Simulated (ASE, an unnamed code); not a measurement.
# Antifluorite-type Na2S, size series (336 atoms): a short ab initio trajectory, part 2 of 2

Aim: follow antifluorite-type Na2S, size series (336 atoms) for a short time with forces from DFT, then look at structure and electrons in the last frame.

unnamed code; Kohn-Sham DFT, PBEsol, PAW (set soft_2), plane waves.

The cell: 112 S and 224 Na. Only the Γ point is sampled, in a cell whose shortest periodic width is 13 Å.

So far. Step 2 (Dynamics started at 400 K): Over the second half of 244 fs the temperature averages 221 K with swings of 8 K r.m.s. The conserved energy stays within 0.046 meV/atom, peak to peak. The mean temperature of 221 K lies well off the 400 K of the input: without a thermostat, part of the starting kinetic energy flows into potential energy (about half from a start near a minimum). The run spans 0.24 ps, too short for its means to be equilibrium values.

## 4. Single point at the last frame

The last frame is solved again with fuller output, to read the electronic structure of a thermally displaced geometry.

Input file input.yaml:

```yaml
crystal:
  lattice:
    - [13.08, 0.0, 0.0]
    - [0.0, 13.08, 0.0]
    - [0.0, 0.0, 45.78]
  atoms:
    - { symbol: S, position: [0.99838, 0.00059, 0.0002] }
    - { symbol: Na, position: [0.11766, 0.12657, 0.03208] }
    - { symbol: Na, position: [0.39658, 0.38794, 0.10451] }
    - { symbol: S, position: [0.98203, 0.25091, 0.07112] }
    - { symbol: Na, position: [0.12339, 0.38118, 0.10937] }
    - { symbol: Na, position: [0.38421, 0.12662, 0.03866] }
    - { symbol: S, position: [0.24194, 0.99111, 0.06964] }
    - { symbol: Na, position: [0.37554, 0.12879, 0.10788] }
    - { symbol: Na, position: [0.12391, 0.36697, 0.03903] }
    - { symbol: S, position: [0.24629, 0.24765, 0.00106] }
    - { symbol: Na, position: [0.37127, 0.3566, 0.03762] }
    - { symbol: Na, position: [0.12374, 0.13103, 0.10556] }
    - { symbol: S, position: [0.01064, 0.00294, 0.14405] }
    - { symbol: Na, position: [0.12787, 0.12769, 0.17486] }
    - { symbol: Na, position: [0.37605, 0.38202, 0.24683] }
    - { symbol: S, position: [0.01119, 0.25393, 0.21274] }
    - { symbol: Na, position: [0.14256, 0.37478, 0.24736] }
    - { symbol: Na, position: [0.39228, 0.121, 0.17741] }
    - { symbol: S, position: [0.25958, 0.00768, 0.21322] }
    - { symbol: Na, position: [0.37567, 0.12853, 0.25477] }
    - { symbol: Na, position: [0.11283, 0.37204, 0.17551] }
    - { symbol: S, position: [0.25441, 0.24931, 0.13731] }
    - { symbol: Na, position: [0.35492, 0.36286, 0.17425] }
    - { symbol: Na, position: [0.13447, 0.1207, 0.24866] }
    - { symbol: S, position: [0.99047, 0.99719, 0.28309] }
    - { symbol: Na, position: [0.11907, 0.11706, 0.32154] }
    - { symbol: Na, position: [0.36592, 0.37455, 0.39074] }
    - { symbol: S, position: [4.0e-05, 0.24374, 0.35996] }
    - { symbol: Na, position: [0.12852, 0.3867, 0.39145] }
    - { symbol: Na, position: [0.37505, 0.10561, 0.32054] }
    - { symbol: S, position: [0.23536, 0.99319, 0.3568] }
    - { symbol: Na, position: [0.3669, 0.12176, 0.38812] }
    [... 298 atom lines left out ...]
    - { symbol: S, position: [0.75532, 0.48595, 0.92452] }
    - { symbol: Na, position: [0.87555, 0.60886, 0.96267] }
    - { symbol: Na, position: [0.61781, 0.89215, 0.89343] }
    - { symbol: S, position: [0.74357, 0.74897, 0.85687] }
    - { symbol: Na, position: [0.86985, 0.86635, 0.89344] }
    - { symbol: Na, position: [0.62263, 0.62616, 0.96441] }
kpoints:
  mp_grid: { grid: [1, 1, 1] }
hamiltonian:
  xc: pbesol
scf:
  occupations: { method: gaussian, width: 0.05 }
output:
  forces: true
  stress: true
  populations: true
  dos:
    method: { smearing: { sigma: 0.08 } }
    de: 0.1
    projected: { site_lists: { Na: [Na], S: [S] } }
  eigenvalues: true
  write_density: true
  write_potential: true
  volumetric_format: npy
  elf: true
```

Command:

```console
$ dft run input.yaml --threads 32 --pin off --max-ram 143360MiB --backend cuda --events-out ev --progress --plain --runs-dir out
```

Numbers of over 12 decimals in the logs are rounded to 6 here.

The log of the run:

```text
[...]
GPU FFT provider: cuFFT
GPU libraries: cuBLAS 13.8.1, cuFFT 12.4.0, cuSOLVER 12.3.2
[...]
Crystal: 336 atoms, lattice volume = 7832.335 Å³
Basis set: ecut = 420 eV, 152961 PW (Γ), exchange–correlation on 180×180×640 points (8 copies of the dense FFT grid, shifted against one another)
Bands: 1680, of which v1, the nominal top of the filled ones, is band 1344 counted from 1 (1343 counted from 0)
Symmetry: 1 space group operations
[...]
k-points: 1
[...]
GPU buffer pool allocated for 2592000 grid points (all kernels)
[...]
SCF iter   1: F=—  HF=-430053.593500 eV  |F-HF|=—  |Δ(HF+E_count)|=         —  Δρ=3.78e-3  dr2=1.88e0  ethr=1.77e-3  ⟨swp⟩=5.0  Hψ=5531  notcnv=0  defer=292
[...]
SCF iter   9: F=-430052.836921 eV  HF=-430052.836921 eV  |F-HF|=5.82e-10  |Δ(HF+E_count)|=   3.68e-8  Δρ=1.58e-7  dr2=2.94e-9  ethr=3.72e-12  ⟨swp⟩=9.0  Hψ=9579  notcnv=0
SCF 1 converged in 9 iterations: F = -430052.836921 eV  dr2 = 2.94e-9
[...]
SCF converged after 9 iterations
Free energy (F): -430052.836921 eV
[...]
Internal energy: -430052.836921 eV  (E = F + TS)
E sigma→0 (E₀):  -430052.836921 eV
Fermi energy:    3.192493 eV
[...]
--- Forces (eV/Å), atoms counted from 1 ---
[... 336 lines of forces left out ...]
  max |Σ_I F_I| component: 2.03e-6 eV/Å
--- Stress (GPa, compression-positive) ---
       -0.124477       0.096041      -0.057810
        0.096041      -0.098788      -0.043804
       -0.057810      -0.043804      -0.142155
  P = ⅓ Tr σ = -0.1218 GPa (-1.218 kbar)
--- Band table (eV) ---
[... left out ...]
--- Löwdin populations: 336 sites ---
  site symbol       q [e]
[... 336 lines, one an atom, left out ...]
  spilling = 0.003909 (of n_electrons = 2688.000000)
```

Elapsed: 7.5 s, on 1 × NVIDIA GB200 with 32 threads of Arm Neoverse V2, shared host; peak memory 3.2 GiB; 27 s of CPU time.

That memory is the host's; the program planned up to 26.6 GiB on the GPU.

Read from the output:

| Quantity | Value |
| --- | --- |
| free energy | -430052.8369 eV |
| free energy per atom | -1279.9192 eV/atom |
| SCF cycles | 9 |
| pressure | -0.1218 GPa |
| r.m.s. force component | 0.2279 eV/Å |
| longest force | 0.8958 eV/Å |
| Fermi energy | 3.192 eV |
| gap (highest filled to lowest empty level) | 2.195 eV |
| spilling of the projection | 0.003909 |

Length of the force by element:

| element | coordination | atoms | mean length of the force (eV/Å) | spread | least | most |
| --- | --- | --- | --- | --- | --- | --- |
| Na | all | 224 | 0.333 | 0.150 | 0.0431 | 0.756 |
| S | all | 112 | 0.410 | 0.180 | 0.0645 | 0.896 |

Löwdin charges by element (they lack the spilled electrons, 0.031 e an atom on average):

| element | coordination | atoms | mean charge (e) | spread | least | most |
| --- | --- | --- | --- | --- | --- | --- |
| Na | all | 224 | 0.627 | 0.0022 | 0.623 | 0.633 |
| S | all | 112 | -1.16 | 0.0055 | -1.17 | -1.15 |

Density of states as counts of states in windows of 1 eV (from the Fermi level), total and some projections:

| from (eV) | to (eV) | total | S p | Na s |
| --- | --- | --- | --- | --- |
| -10 | -4 | 0.0 | 0.0 | 0.0 |
| -4 | -3 | 3.7 | 2.6 | 1.0 |
| -3 | -2 | 273.6 | 215.4 | 51.9 |
| -2 | -1 | 394.6 | 378.4 | 7.2 |
| -1 | 0 | 0.1 | 0.1 | 0.0 |
| 0 | 1 | 0.2 | 0.0 | 0.2 |
| 1 | 2 | 9.8 | 1.0 | 6.2 |
| 2 | 3 | 62.1 | 7.9 | 20.8 |
| 3 | 4 | 143.5 | 16.6 | 66.9 |
| 4 | 5 | 128.5 | 8.2 | 51.3 |

The curve was stored every 0.100 eV, coarse against its broadening of 0.08 eV, so these counts are rough.

Between -26 and -10 eV lie 1568 more states.

The stored curve holds about 2240 of the 2688 electrons; the rest, give or take the few that broadening carries across the Fermi level, lie in deeper levels below its range.

Not all projections were asked for or kept, so they needn't add up to the total.

The levels nearest the highest filled one (over half full), pooled over k-points and spins:

| level less the highest filled one (eV) | occupation |
| --- | --- |
| -0.0587 | 2 |
| -0.0442 | 2 |
| -0.0309 | 2 |
| -0.0263 | 2 |
| -0.0187 | 2 |
| 0 | 2 |
| 2.19 | 0 |
| 2.42 | 0 |
| 2.45 | 0 |
| 2.97 | 0 |
| 2.98 | 0 |
| 3.48 | 0 |

Mean Löwdin charges: Na +0.63, S -1.16 e (they miss 0.39 % of the electrons, so they add up to more than the cell's charge). The largest share in the top eV of filled states is S p (97 % of the projected weight), and in the lowest eV of empty states Na s (65 % of the projected weight).

The surroundings of S73, which bears the longest force, nearest first, numbered as they follow in the input and with coordinates relative to it.

| atom | x | y | z | distance (Å) | bonds | Löwdin charge (e) | Fx | Fy | Fz (eV/Å) |
| --- | --- | --- | --- | --- | --- | --- | --- | --- | --- |
| S73 | 0.00 | 0.00 | 0.00 | 0.00 | 8 | -1.15 | -0.61 | -0.04 | -0.66 |
| Na74 | 1.42 | 1.78 | 1.34 | 2.65 | 4 | 0.63 | 0.23 | 0.02 | 0.16 |
| Na165 | 1.58 | -1.57 | 1.48 | 2.67 | 4 | 0.63 | 0.04 | 0.07 | 0.09 |
| Na335 | -1.75 | -1.73 | 1.43 | 2.84 | 4 | 0.62 | 0.06 | 0.16 | 0.15 |
| Na246 | -1.87 | 1.67 | 1.44 | 2.89 | 4 | 0.63 | 0.31 | -0.18 | 0.03 |
| Na315 | -1.81 | -1.48 | -1.71 | 2.90 | 4 | 0.62 | 0.25 | -0.12 | -0.10 |
| Na149 | 1.54 | -1.78 | -1.71 | 2.91 | 4 | 0.63 | 0.00 | 0.43 | 0.14 |
| Na236 | -1.56 | 1.77 | -1.79 | 2.96 | 4 | 0.62 | -0.08 | -0.08 | -0.07 |
| Na72 | 1.57 | 1.65 | -1.92 | 2.98 | 4 | 0.63 | 0.14 | 0.07 | 0.22 |
| S79 | 3.16 | 0.16 | 2.94 | 4.32 | 8 | -1.16 | 0.11 | -0.38 | 0.48 |
| S76 | -0.17 | 3.28 | 3.03 | 4.47 | 8 | -1.16 | 0.05 | -0.24 | 0.01 |
| S82 | 3.11 | 3.26 | -0.21 | 4.51 | 8 | -1.16 | 0.11 | 0.20 | 0.07 |
| S247 | -3.43 | -0.13 | 3.04 | 4.59 | 8 | -1.17 | 0.19 | 0.14 | 0.10 |

The column of bonds counts only the pairs Na-S within 3.52 Å; other neighbours, such as metal atoms beside each other in a compound, aren't counted, and periodic images can show an atom twice.

## 5. Summary of results

| Item | Value |
| --- | --- |
| mean temperature, second half | 221 K |
| temperature swing, second half | 8.038 K |
| slope of the conserved energy against time, by least squares | 0.0066 meV/atom/ps |
| free energy per atom | -1279.9192 eV/atom |
| density | 1.853 g/cm³ |
| pressure | -0.1218 GPa |
| r.m.s. force component | 0.2279 eV/Å |
| gap (highest filled to lowest empty level) | 2.195 eV |
| wall time of the 2 DFT runs | 3.2 min |

Over the second half of 244 fs the temperature averages 221 K with swings of 8 K r.m.s. The conserved energy stays within 0.046 meV/atom, peak to peak. The mean temperature of 221 K lies well off the 400 K of the input: without a thermostat, part of the starting kinetic energy flows into potential energy (about half from a start near a minimum). The run spans 0.24 ps, too short for its means to be equilibrium values. Counting bonds as in the table, all Na atoms have 4 and all S atoms have 8 bonded neighbours. The highest filled and lowest empty levels differ by 2.19 eV at Γ alone; the mesh holds the band edges only if they fold onto it, so the gap at this level can be narrower or closed, while semilocal functionals tend to narrow gaps against experiment.

What to keep in mind: The pressure of a single frame lacks the kinetic term, about 0.13 GPa here.

[Logs are printed without paths, hosts, clocks, repeated set-up lines and the standing remarks that a program may print on its own settings, such as how far it seeks lower states.]

[Hosts, paths, dates, database ids (printed as entryN), source tags and the programs' standing remarks are cut or masked in the printed files.]
